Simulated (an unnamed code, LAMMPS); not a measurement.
# Ionic liquid EMIM+ FSI- with water at 400 K (93 atoms): cost and accuracy of settings, part 2 of 3

One fixed geometry of ionic liquid EMIM+ FSI- with water at 400 K (93 atoms) is solved on a ladder of settings. A setting counts as converged where the r.m.s. difference of forces stays under 1 % of the r.m.s. force.

unnamed code; Kohn-Sham DFT, PBE+D4, PAW (set soft_2), plane waves.

The cell: 18 C, 9 N, 39 H, 6 S, 15 O and 6 F. The network of contacts between molecules at the start is that of the classical potential that made the cell. The density was typed from a rule of thumb and may lie off the real one at this temperature. Sampling is at Γ alone, for a cell whose shortest periodic width is 10 Å.

So far. Step 3 (Plane-wave single point): The r.m.s. force component of 1.2 eV/Å and the pressure of 3.3 GPa set the scale for the differences below.

## (4) Support functions medium

With localised support functions most steps grow linearly with size, though the diagonalisation grows faster unless the density matrix is cut; this run measures error and cost at this size. Besides, the program derives a nominal cutoff of 631 eV for this run, against the reference's 420.

This step: Kohn-Sham DFT, PBE+D4, PAW (set soft_2), localised support functions (medium) (unnamed code).

input.yaml reads:

```yaml
crystal:
  lattice:
    - [10.30994, 0.0, 0.0]
    - [0.0, 10.30994, 0.0]
    - [0.0, 0.0, 10.30994]
  atoms:
    [... the 93 atom lines of step 3 ...]
kpoints:
  mp_grid: { grid: [1, 1, 1] }
hamiltonian:
  xc: pbe
  dispersion: d4
scf:
  occupations: { method: fermi_dirac, width: 0.025 }
  eigensolver: { kind: { support_functions: { accuracy: medium } } }
  max_iter: 150
output:
  forces: true
  stress: true
  populations: true
  dos:
    method: { smearing: { sigma: 0.15 } }
    de: 0.1
    projected: { site_lists: { C: [C], F: [F], H: [H], "N": ["N"], O: [O] } }
  eigenvalues: true
```

On the command line:

```bash
dft run input.yaml --threads 4 --pin off --max-ram 8192MiB --backend cpu --events-out ev --progress --plain --runs-dir out
```

Output:

```text
Warning: scf.eigensolver.kind.support_functions: disabling space-group detection — the functions' gradient is summed over unrotated k-points, so no spatial operation reduces the k-mesh or symmetrises the density; time reversal is kept, so that k and −k are solved as one point where they differ and the mesh holds both, and exact exchange and, on two spinor components, a DFT+U term hold to it where the run has them: [...]
Warning: basis.ecutwfc = 631 eV, auto-derived: no grid that the accuracy of the support functions lays serves the files at the lower one that their records recommend; a deck with other species or settings can derive another value
settings of this run that can trade accuracy for cost: scf.eigensolver.kind.support_functions [...]
[...]
Crystal: 93 atoms, lattice volume = 1095.894 Å³
Basis set: ecut = 631 eV, 39223 PW (Γ), exchange–correlation on 180×180×180 points (8 copies of the dense FFT grid, shifted against one another)
Bands: 195, of which v1, the nominal top of the filled ones, is band 162 counted from 1 (161 counted from 0)
Symmetry: 1 space group operations
k-points: 1
[...]
SCF iter   1: F=—  HF=-27367.229975 eV  |F-HF|=—  |Δ(HF+E_count)|=         —  Δρ=1.19e-1  dr2=1.60e2  ethr=1.00e-1
[...]
SCF iter  14: F=—  HF=-27358.481174 eV  |F-HF|=—  |Δ(HF+E_count)|=   1.02e-3  Δρ=1.48e-5  dr2=3.33e-6  ethr=4.54e-9  κ⁻¹=6.0e-5(r=7)
SCF iter  15: F=-27358.481981 eV  HF=-27358.481981 eV  |F-HF|=2.12e-7  |Δ(HF+E_count)|=   8.07e-4  Δρ=7.70e-6  dr2=9.44e-7  ethr=1.03e-9
SCF 1 converged in 15 iterations: F = -27358.492516 eV  dr2 = 9.44e-7
[...]
output.dos: on the support functions the solved levels are converged up to 4.667 eV from the Fermi level, so that the curves end at 3.837 eV, below the run's highest bands: a larger scf.n_extra_bands or scf.max_iter (beside forces or a stress its default or more) can extend them
SCF converged after 15 iterations
Stability not checked: this state was not tested for a lower state beside it, because the mixer in use, unlike msr1, does not test its closes by its own steps (another_mixer; see scf.mixing.algorithm and scf.lower_state_search)
Free energy (F): -27358.492516 eV
[...]
Internal energy: -27358.492516 eV  (E = F + TS)
E sigma→0 (E₀):  -27358.492516 eV
Fermi energy:    1.782556 eV
[...]
Σ components = -27358.492516   (vs F -27358.492516, Δ=0.00e0)
--- Forces (eV/Å), atoms counted from 1 ---
  atom   1  C      0.80893207    -0.00877840    -2.47433284
  atom   2  C     -1.13820241    -1.22135788     2.48075220
  atom   3  N      0.40603149     2.66617301     0.21937960
  atom   4  C     -0.95567602    -1.25105213     0.43152341
[...]
atom  93  H     -1.10744197     0.65004443     0.32341628
  max |Σ_I F_I| component: 1.38e-3 eV/Å
--- Stress (GPa, compression-positive) ---
        3.723719      -0.063836       1.607367
       -0.063836       2.366983      -0.146344
        1.607365      -0.146346       3.799234
  P = ⅓ Tr σ = 3.2966 GPa (32.966 kbar)
--- Band table (eV) ---
[...]
--- Löwdin populations: 93 sites ---
  site symbol       q [e]
     0      C      4.4768
     1      C      4.2036
     2      N      4.9420
[...]
92      H      0.6114
  spilling = 0.017466 (of n_electrons = 324.000000)
[...]
```

The job ended after 1.9 min (4 threads of Intel Xeon Platinum 8488C (Sapphire Rapids), shared host; peak memory 2.7 GiB; 7.2 min of CPU time).

The program notes that the band table was not solved further than the SCF left it and it switched symmetry off.

Keys that differ from the reference: support_functions.accuracy = "medium" and scf.max_iter = 150.

Forces differ from the reference by 5.8 meV/Å r.m.s., 0.47 % of their size, within a tolerance of 1 %; the energy by -4.8 meV/atom and the pressure by -0.022 GPa. It took 1.9 min and 15 cycles; the reference's time can't be set against it, since the two runs asked for unlike analyses.

## (5) Functional PBEsol+D4

PBEsol restores the gradient expansion of exchange for slowly varying densities and usually gives shorter bonds in solids than PBE. Besides, the parameters of the dispersion term change with the functional.

This step: Kohn-Sham DFT, PBEsol+D4, PAW (set soft_2), plane waves (unnamed code).

input.yaml, the sections that differ from step 4:

```yaml
hamiltonian:
  xc: pbesol
  dispersion: d4
scf:
  occupations: { method: fermi_dirac, width: 0.025 }
output:
  forces: true
  stress: true
  populations: intrinsic
  dos:
    method: { smearing: { sigma: 0.1 } }
    de: 0.1
    projected: { site_lists: { C: [C], F: [F], H: [H], "N": ["N"], O: [O] } }
  eigenvalues: true
# crystal, kpoints: as in step 4
```

Output:

```text
[...]
Crystal: 93 atoms, lattice volume = 1095.894 Å³
Basis set: ecut = 420 eV, 21367 PW (Γ), exchange–correlation on 144×144×144 points (8 copies of the dense FFT grid, shifted against one another)
Bands: 255, of which v1, the nominal top of the filled ones, is band 162 counted from 1 (161 counted from 0)
Symmetry: 1 space group operations
[...]
k-points: 1
[...]
SCF iter   1: F=—  HF=-26974.416824 eV  |F-HF|=—  |Δ(HF+E_count)|=         —  Δρ=9.27e-3  dr2=8.29e-1  ethr=1.77e-3  ⟨swp⟩=6.0  Hψ=1239  notcnv=0  defer=24
[...]
SCF iter   9: F=—  HF=-26974.201276 eV  |F-HF|=—  |Δ(HF+E_count)|=   1.89e-6  Δρ=8.58e-6  dr2=8.20e-7  ethr=9.39e-10  ⟨swp⟩=2.0  Hψ=320  notcnv=0  defer=89
SCF iter  10: F=-26974.201277 eV  HF=-26974.201277 eV  |F-HF|=5.36e-8  |Δ(HF+E_count)|=   2.35e-7  Δρ=2.41e-6  dr2=6.80e-8  ethr=3.09e-11  ⟨swp⟩=13.0  Hψ=1711  notcnv=0
SCF 1 converged in 10 iterations: F = -26974.201277 eV  dr2 = 6.80e-8
[...]
SCF converged after 10 iterations
Free energy (F): -26974.201277 eV
[...]
Internal energy: -26974.201277 eV  (E = F + TS)
E sigma→0 (E₀):  -26974.201277 eV
Fermi energy:    1.755008 eV
[...]
Σ components = -26974.201277   (vs F -26974.201277, Δ=0.00e0)
--- Forces (eV/Å), atoms counted from 1 ---
  atom   1  C      1.03186523     0.00177971    -2.72380913
  atom   2  C     -0.99218094    -0.98305601     2.76774011
  atom   3  N      0.41352496     2.70854336     0.21577471
  atom   4  C     -0.87542519    -1.48786031     0.73483361
[...]
atom  93  H     -0.92082781     0.63421178     0.22316323
  max |Σ_I F_I| component: 1.57e-4 eV/Å
--- Stress (GPa, compression-positive) ---
        2.817208      -0.271828       1.567824
       -0.271827       1.407766      -0.199201
        1.567824      -0.199201       2.822604
  P = ⅓ Tr σ = 2.3492 GPa (23.492 kbar)
--- Band table (eV) ---
[...]
--- intrinsic populations: 93 sites ---
  site symbol       q [e]
     0      C      4.5642
     1      C      4.2825
     2      N      4.9880
[...]
92      H      0.6211
  spilling = 0.000000 (of n_electrons = 324.000000)
```

It took 9.4 s on 4 threads; peak memory 1.3 GiB.

Forces differ from the reference by 147 meV/Å r.m.s., 12 % of their size; the pressure by -0.97 GPa and the gap by -0.0051 eV.

## (6) Accuracy high

The program's preset is set to high. The cutoff stays at 420 eV, so this doesn't test the plane-wave basis.

This step: Kohn-Sham DFT, PBE+D4, PAW (set soft_2), plane waves (unnamed code).

input.yaml: that of step 5 with these lines changed.

```diff
@@ -10,3 +10,3 @@
 hamiltonian:
-  xc: pbesol
+  xc: pbe
   dispersion: d4
@@ -23 +23,2 @@
   eigenvalues: true
+accuracy: high
```

Output:

```text
[...]
Crystal: 93 atoms, lattice volume = 1095.894 Å³
Basis set: ecut = 420 eV, 21367 PW (Γ), exchange–correlation on 160×160×160 points (8 copies of the dense FFT grid, shifted against one another)
Bands: 255, of which v1, the nominal top of the filled ones, is band 162 counted from 1 (161 counted from 0)
Symmetry: 1 space group operations
[...]
k-points: 1
[...]
SCF iter   1: F=—  HF=-27358.195998 eV  |F-HF|=—  |Δ(HF+E_count)|=         —  Δρ=6.38e-3  dr2=5.15e-1  ethr=1.77e-3  ⟨swp⟩=6.0  Hψ=1227  notcnv=0  defer=22
[...]
SCF iter  12: F=—  HF=-27358.047185 eV  |F-HF|=—  |Δ(HF+E_count)|=   1.06e-9  Δρ=3.63e-7  dr2=1.55e-9  ethr=2.98e-12  ⟨swp⟩=2.0  Hψ=318  notcnv=0
SCF iter  13: F=-27358.047185 eV  HF=-27358.047185 eV  |F-HF|=9.46e-11  |Δ(HF+E_count)|=  3.24e-10  Δρ=1.71e-7  dr2=3.10e-10  ethr=1.00e-12  ⟨swp⟩=4.0  Hψ=699  notcnv=0
SCF 1 converged in 13 iterations: F = -27358.047185 eV  dr2 = 3.10e-10
[...]
SCF converged after 13 iterations
Free energy (F): -27358.047185 eV
[...]
Internal energy: -27358.047185 eV  (E = F + TS)
E sigma→0 (E₀):  -27358.047185 eV
Fermi energy:    1.783329 eV
[...]
Σ components = -27358.047185   (vs F -27358.047185, Δ=0.00e0)
--- Forces (eV/Å), atoms counted from 1 ---
  atom   1  C      0.81586015    -0.00682793    -2.48340463
  atom   2  C     -1.13888266    -1.21520973     2.49171638
  atom   3  N      0.40631008     2.66811595     0.21747874
  atom   4  C     -0.95331629    -1.25637225     0.43755733
[...]
atom  93  H     -1.08961925     0.64350649     0.31216862
  max |Σ_I F_I| component: 7.88e-6 eV/Å
--- Stress (GPa, compression-positive) ---
        3.743578      -0.063231       1.611608
       -0.063231       2.390923      -0.152090
        1.611607      -0.152091       3.822188
  P = ⅓ Tr σ = 3.3189 GPa (33.189 kbar)
--- Band table (eV) ---
[...]
--- intrinsic populations: 93 sites ---
  site symbol       q [e]
     0      C      4.5509
     1      C      4.2724
     2      N      4.9940
[...]
92      H      0.6206
  spilling = -0.000000 (of n_electrons = 324.000000)
```

Wall time 12 s (4 threads); peak memory 1.4 GiB.

Forces differ from the reference by 0.016 meV/Å r.m.s., 0.0013 % of their size, well within a tolerance of 1 %. It took 12 s and 13 cycles; the reference's time can't be set against it, since the two runs asked for unlike analyses.

## (7) Cutoff 350 eV

A lower cutoff means fewer plane waves; the question is what that does to the forces. It goes from 420 to 350 eV.

input.yaml, the sections that differ from step 6:

```yaml
output:
  forces: true
  stress: true
  populations: true
  dos:
    method: { smearing: { sigma: 0.15 } }
    de: 0.1
    projected: { site_lists: { C: [C], F: [F], H: [H], "N": ["N"], O: [O] } }
  eigenvalues: true
basis:
  ecutwfc: "350 eV"
# crystal, kpoints, hamiltonian, scf: as in step 6
# accuracy: removed
```

Output:

```text
Warning: basis.ecutwfc = 350 eV is below the records' recommended 420 eV, and the density's cutoff is lower with it unless basis.ecutrho_ratio is high enough to keep the records' density cutoff: compare with a run at a higher cutoff
[...]
Crystal: 93 atoms, lattice volume = 1095.894 Å³
Basis set: ecut = 350 eV, 16279 PW (Γ), exchange–correlation on 128×128×128 points (8 copies of the dense FFT grid, shifted against one another)
Bands: 255, of which v1, the nominal top of the filled ones, is band 162 counted from 1 (161 counted from 0)
Symmetry: 1 space group operations
[...]
k-points: 1
[...]
SCF iter   1: F=—  HF=-27354.793224 eV  |F-HF|=—  |Δ(HF+E_count)|=         —  Δρ=7.56e-3  dr2=5.46e-1  ethr=1.77e-3  ⟨swp⟩=6.0  Hψ=1213  notcnv=0  defer=20
[...]
SCF iter   9: F=—  HF=-27354.665550 eV  |F-HF|=—  |Δ(HF+E_count)|=   1.11e-7  Δρ=6.73e-6  dr2=4.75e-7  ethr=9.14e-10  ⟨swp⟩=2.0  Hψ=318  notcnv=0  defer=89
SCF iter  10: F=-27354.665550 eV  HF=-27354.665550 eV  |F-HF|=6.00e-9  |Δ(HF+E_count)|=   5.10e-8  Δρ=2.27e-6  dr2=5.68e-8  ethr=3.09e-11  ⟨swp⟩=14.0  Hψ=1581  notcnv=0
SCF 1 converged in 10 iterations: F = -27354.665550 eV  dr2 = 5.68e-8
[...]
SCF converged after 10 iterations
Free energy (F): -27354.665550 eV
[...]
Internal energy: -27354.665550 eV  (E = F + TS)
E sigma→0 (E₀):  -27354.665550 eV
Fermi energy:    1.785723 eV
[...]
Σ components = -27354.665550   (vs F -27354.665550, Δ=0.00e0)
--- Forces (eV/Å), atoms counted from 1 ---
  atom   1  C      0.85692152     0.00458274    -2.52193301
  atom   2  C     -1.15882686    -1.20276505     2.53932133
  atom   3  N      0.37966371     2.66690032     0.19943191
  atom   4  C     -0.97561525    -1.26059513     0.42160378
[...]
atom  93  H     -1.07682699     0.64191160     0.30800308
  max |Σ_I F_I| component: 1.29e-4 eV/Å
--- Stress (GPa, compression-positive) ---
        3.819977      -0.057167       1.648269
       -0.057166       2.506228      -0.171516
        1.648268      -0.171517       3.931530
  P = ⅓ Tr σ = 3.4192 GPa (34.192 kbar)
--- Band table (eV) ---
[...]
--- Löwdin populations: 93 sites ---
  site symbol       q [e]
     0      C      4.4779
     1      C      4.2038
     2      N      4.9429
[...]
92      H      0.6097
  spilling = 0.017322 (of n_electrons = 324.000000)
```

Run time: 7.8 s. Hardware: 4 threads; peak memory 1 GiB.

The program notes that the cutoff lies under the one recommended for these potentials.

Forces differ from the reference by 18 meV/Å r.m.s., 1.5 % of their size, over a tolerance of 1 %; the energy by +36 meV/atom and the pressure by +0.10 GPa.

## (8) Functional PBE0+D4

PBE0 mixes in a quarter of exact exchange at all ranges. Besides, the parameters of the dispersion term change with the functional.

This step: Kohn-Sham DFT, PBE0+D4, PAW (set soft_2), plane waves (unnamed code).

input.yaml, the sections that differ from step 7:

```yaml
hamiltonian:
  xc: pbe0
  dispersion: d4
output:
  forces: true
  stress: true
  populations: intrinsic
  dos:
    method: { smearing: { sigma: 0.08 } }
    de: 0.1
    projected: { site_lists: { C: [C], F: [F], H: [H], "N": ["N"], O: [O] } }
  eigenvalues: true
# crystal, kpoints, scf: as in step 7
# basis: removed
```

Output:

```text
Warning: output.stress: scf.convergence.dr2_threshold = 1e-7 eV (the SCF's general default) is looser than the 1.6e-9 eV advised for a printed stress (1e-10 eV for each atom of the cell: 93, of which 16 are counted). What an SCF threshold leaves in a stress goes as its square root, and in the free energy as the threshold itself, and one threshold admits the most on a small cell: [...]
Warning: output.stress: scf.exx.energy_threshold = 1e-6 eV is looser than the 1.6e-7 eV advised for a stress under a hybrid functional (1e-8 eV for each atom of the cell: 93, of which 16 are counted). Every SCF of the exchange loop can meet its threshold on dr2 while the loop round them stops early: [...]
[...]
Crystal: 93 atoms, lattice volume = 1095.894 Å³
Basis set: ecut = 420 eV, 21367 PW (Γ), exchange–correlation on 144×144×144 points (8 copies of the dense FFT grid, shifted against one another)
Bands: 255, of which v1, the nominal top of the filled ones, is band 162 counted from 1 (161 counted from 0)
Symmetry: 1 space group operations
[...]
k-points: 1
[...]
SCF iter   1: F=—  HF=-27357.774117 eV  |F-HF|=—  |Δ(HF+E_count)|=         —  Δρ=6.38e-3  dr2=5.11e-1  ethr=1.77e-3  ⟨swp⟩=14.0  Hψ=1422  notcnv=0
[...]
iter 5 solved again at ethr=1.21e-7 eV; its pass at ethr=1.88e-6 eV (dr2=3.94e-4 eV) is discarded
SCF iter   5: F=-27357.625321 eV  HF=-27357.625211 eV  |F-HF|=1.10e-4  |Δ(HF+E_count)|=   4.18e-4  Δρ=2.39e-4  dr2=4.03e-4  ethr=1.21e-7  ⟨swp⟩=3.0  Hψ=907  notcnv=0
SCF 1 stopped early in 5 iterations: F = -27357.625321 eV  dr2 = 4.03e-4
[...]
Exchange kernel: α = 0.2500, full range, Wigner–Seitz truncation, v(0) = 3642.9663 eV·Å³, q-mesh 1×1×1, nearest image of the exchange supercell L = 10.31 Å, pair-density grid 50×50×50, without the augmentation charges, whose exchange is taken in its separable form (sized by the pseudopotential files, 72×72×72 at the most)
Frozen-core exchange: fock
SCF iter   1: F=—  HF=-27361.287355 eV  |F-HF|=—  |Δ(HF+E_count)|=         —  Δρ=7.16e-3  dr2=5.12e-1  ethr=1.24e-6  ⟨swp⟩=15.0  Hψ=1545  notcnv=0
[...]
SCF iter   7: F=—  HF=-27361.252458 eV  |F-HF|=—  |Δ(HF+E_count)|=   7.45e-4  Δρ=9.74e-5  dr2=1.04e-4  ethr=8.43e-8  ⟨swp⟩=4.0  Hψ=655  notcnv=0
SCF iter   8: F=-27361.252427 eV  HF=-27361.252435 eV  |F-HF|=8.50e-6  |Δ(HF+E_count)|=   2.28e-5  Δρ=3.44e-5  dr2=3.32e-5  ethr=2.41e-8  ⟨swp⟩=3.0  Hψ=527  notcnv=0
SCF 2 stopped early in 8 iterations: F = -27361.252427 eV  dr2 = 3.32e-5
  Residual-converged pass: ⟨swp⟩=4.0  Hψ=672  notcnv=0  max |occ|·‖R‖ = 5.3e-6 eV (tolerance 6.7e-6 eV)  dr2=3.34e-5  dr2_onsite=4.41e-7  max |Δocc| = 0.0e0
[...]
hybrid outer 1: dexx = +1.525e-1 eV, tail = 1.75e-4 eV
[...]
Frozen-core exchange: fock
SCF iter   1: F=—  HF=-27361.251724 eV  |F-HF|=—  |Δ(HF+E_count)|=         —  Δρ=7.00e-5  dr2=4.34e-5  ethr=2.71e-7  ⟨swp⟩=10.0  Hψ=727  notcnv=0
[...]
SCF iter   6: F=—  HF=-27361.251718 eV  |F-HF|=—  |Δ(HF+E_count)|=  3.78e-10  Δρ=1.37e-6  dr2=1.62e-8  ethr=1.34e-11  ⟨swp⟩=11.0  Hψ=585  notcnv=0
SCF iter   7: F=-27361.251718 eV  HF=-27361.251718 eV  |F-HF|=2.82e-9  |Δ(HF+E_count)|=  4.29e-10  Δρ=6.09e-7  dr2=3.85e-9  ethr=4.80e-12  ⟨swp⟩=10.0  Hψ=604  notcnv=0
SCF 3 converged in 7 iterations: F = -27361.251718 eV  dr2 = 3.85e-9
[...]
hybrid outer 2: dexx = +8.084e-6 eV, tail = 3.51e-8 eV, Δε = 1.54e-3 eV (about 2.51e-5 eV left of the loop's levels), ΔF = 1.38e-2 eV/Å (tail 9.19e-4)
hybrid SCF converged: 2 outer / 15 inner (+5 warm-up), last move |dexx| = 8.08e-6 eV, tail = 3.51e-8 eV
[...]
Free energy (F): -27361.251718 eV
Frozen-core exchange: fock
[...]
Internal energy: -27361.251718 eV  (E = F + TS)
E sigma→0 (E₀):  -27361.251718 eV
Fermi energy:    1.362062 eV
[...]
Σ components = -27361.251718   (vs F -27361.251718, Δ=3.64e-12)
--- Forces (eV/Å), atoms counted from 1 ---
  atom   1  C      0.87311443     0.02249650    -2.55456780
  atom   2  C     -1.12676699    -1.36450677     2.58006877
  atom   3  N      0.76985821     2.88741736     0.56107072
  atom   4  C     -0.71455615    -1.34873525     0.79325674
[...]
atom  93  H     -1.57161989     0.76251831     0.60768871
  max |Σ_I F_I| component: 2.76e-4 eV/Å
--- Stress (GPa, compression-positive) ---
        0.426038      -0.473733       1.519929
       -0.473733      -1.450352      -0.038237
        1.519928      -0.038238       0.083172
  P = ⅓ Tr σ = -0.3137 GPa (-3.137 kbar)
--- Band table (eV) ---
[...]
--- intrinsic populations: 93 sites ---
  site symbol       q [e]
     0      C      4.5458
     1      C      4.2654
     2      N      5.0158
[...]
92      H      0.6116
  spilling = -0.000000 (of n_electrons = 324.000000)
```

Run time: 2 min. Hardware: 4 threads; peak memory 2.5 GiB.

The program notes that the exchange threshold is loose for the stress and the SCF threshold is loose for the stress.

Forces differ from the reference by 416 meV/Å r.m.s., 34 % of their size; the pressure by -3.6 GPa and the gap by +2.7 eV. It took 2 min and 20 cycles; the reference's time can't be set against it, since the two runs asked for unlike analyses.

(Continued in part 3 of 3.)

[Logs are printed without paths, hosts, clocks, repeated set-up lines and the standing remarks that a program may print on its own settings, such as how far it seeks lower states.]

[Hosts, paths, dates, database ids (printed as entryN), source tags and the programs' standing remarks are cut or masked in the printed files.]
